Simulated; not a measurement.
# Calculated records

## (SiC)2(MgO)2 [0001] superlattice, started as wurtzite: from the cell to its phonons

It takes space group P3m1 (No. 156, trigonal). The conventional cell has a = 3.244 Å, b = 3.244 Å, c = 10.713 Å, α = 90.00°, β = 90.00°, γ = 120.00°. Nearest to C lie 4 Si at 1.84 to 2.00 Å. Nearest to C lie 1 Si at 1.81 Å and 3 Mg at 2.11 Å. Nearest to Mg lie 1 O at 2.05 Å and 3 C at 2.11 Å. Mg has 4 O at 1.96 to 2.17 Å nearest. O has 4 Mg at 1.96 to 2.05 Å nearest. Nearest to O lie 3 Si at 1.97 Å and 1 Mg at 2.17 Å. Farther neighbours and most contacts between anions are not listed.

```xyz
8
Lattice="3.2437 0.0000 0.0000 -1.6218 2.8091 0.0000 0.0000 0.0000 10.7126" Properties=species:S:1:pos:R:3 pbc="T T T"
C     0.0000    1.8727    1.9254
C     1.6218    0.9364    4.4304
Mg    0.0000    1.8727    5.4100
Mg    1.6218    0.9364    8.0356
O     0.0000    1.8727    7.4561
O     1.6218    0.9364   10.2027
Si    0.0000    1.8727    0.0870
Si    1.6218    0.9364    2.6250
```

```yaml
method: DFT PBE, scalar-relativistic, plane waves, PAW
program: unnamed code
settings_of_one_run: cutoff 420 eV, 12×12×4 k-mesh, Methfessel-Paxton occupations, smearing width 0.2 eV
cost: 4 runs, 2.2 min in all on 8 threads of Arm Neoverse V2, shared host (the runs of this entry)
notes: The structure was built from a prototype and need not be the compound’s stable phase. With no gap, or one that is small against the smearing, the frequencies hang on the k mesh and the smearing, most of all near Kohn anomalies. The starting cell was built on a prototype and not taken from a measurement, so the phase need not exist. These are harmonic frequencies at zero temperature: anharmonic shifts, linewidths and thermal expansion are left out.
space_group_after_relaxation_within_0p01_a: P3m1
volume_per_atom: 12.2 Å³
electronic_character: no gap on this mesh
highest_optical_mode_at_the_zone_centre_no_lo_to_term: 888 cm⁻¹
lowest_optical_zone_centre_mode: -105 cm⁻¹
imaginary_modes_at_gamma_the_only_wavevector_solved: yes
```

A zone-centre mode is imaginary (105.3i cm⁻¹), so this structure is not a minimum of the energy. The optical modes at Γ span -105 to 888 cm⁻¹ (negative means imaginary).

[Logs are printed without paths, hosts, clocks, repeated set-up lines and the standing remarks that a program may print on its own settings, such as how far it seeks lower states.]

[Hosts, paths, dates, database ids (printed as entryN), source tags and the programs' standing remarks are cut or masked in the printed files.]
